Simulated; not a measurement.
Computed results, one entry a study.

## AgGeF3 (model cell, started as cubic perovskite with Ge in the octahedra): phonons and vibrational spectra

The structure is cubic, space group Pm-3m (No. 221). Conventional cell: a = 4.264 Å, b = 4.264 Å, c = 4.264 Å, α = 90.00°, β = 90.00°, γ = 90.00°. Nearest to Ag lie 12 F at 3.02 Å. Nearest to Ge lie 6 F at 2.13 Å. Nearest to F lie 2 Ge at 2.13 Å. Farther neighbours and most contacts between anions are not listed.

- method: DFT PBEsol, scalar-relativistic, plane waves, PAW; PAW set soft_1
- program: unnamed code
- settings of one run: cutoff 420 eV, 8×8×8 k-mesh, 4×4×4 q-mesh, Methfessel-Paxton occupations, smearing width 0.2 eV, PAW set soft 1
- cost: 4 runs, 17 min in all on 4 threads of Arm Neoverse V2, shared host (the runs of this entry)
- notes: The structure was built from a prototype and need not be the compound’s stable phase. The program’s warnings: vibrations at or below zero. With no gap, or one that is small against the smearing, the frequencies hang on the k mesh and the smearing, most of all near Kohn anomalies. The PAW files were made for PBE and serve the other functionals too. The starting cell was built on a prototype and not taken from a measurement, so the phase need not exist. These are harmonic frequencies at zero temperature: anharmonic shifts, linewidths and thermal expansion are left out.
- space group after relaxation (within 0.01 Å): Pm-3m
- volume per atom: 15.5 Å³
- electronic character: no gap on this mesh
- highest optical mode at the zone centre (no LO-TO term): 122 cm⁻¹
- lowest optical zone-centre mode: -190 cm⁻¹
- lowest mode on the q mesh (acoustic modes at Γ apart): -190 cm⁻¹
- highest frequency on the path or at a solved wavevector: 344 cm⁻¹
- imaginary modes on the 4×4×4 q mesh: yes

Modes are clearly imaginary (beyond 10i cm⁻¹) at 10 of the 10 irreducible wavevectors, most at Γ (189.9i cm⁻¹), so this structure is not a minimum of the energy. The optical modes at Γ span -190 to 122 cm⁻¹ (negative means imaginary).

[Hosts, paths, dates, database ids (printed as entryN), source tags and the programs' standing remarks are cut or masked in the printed files.]
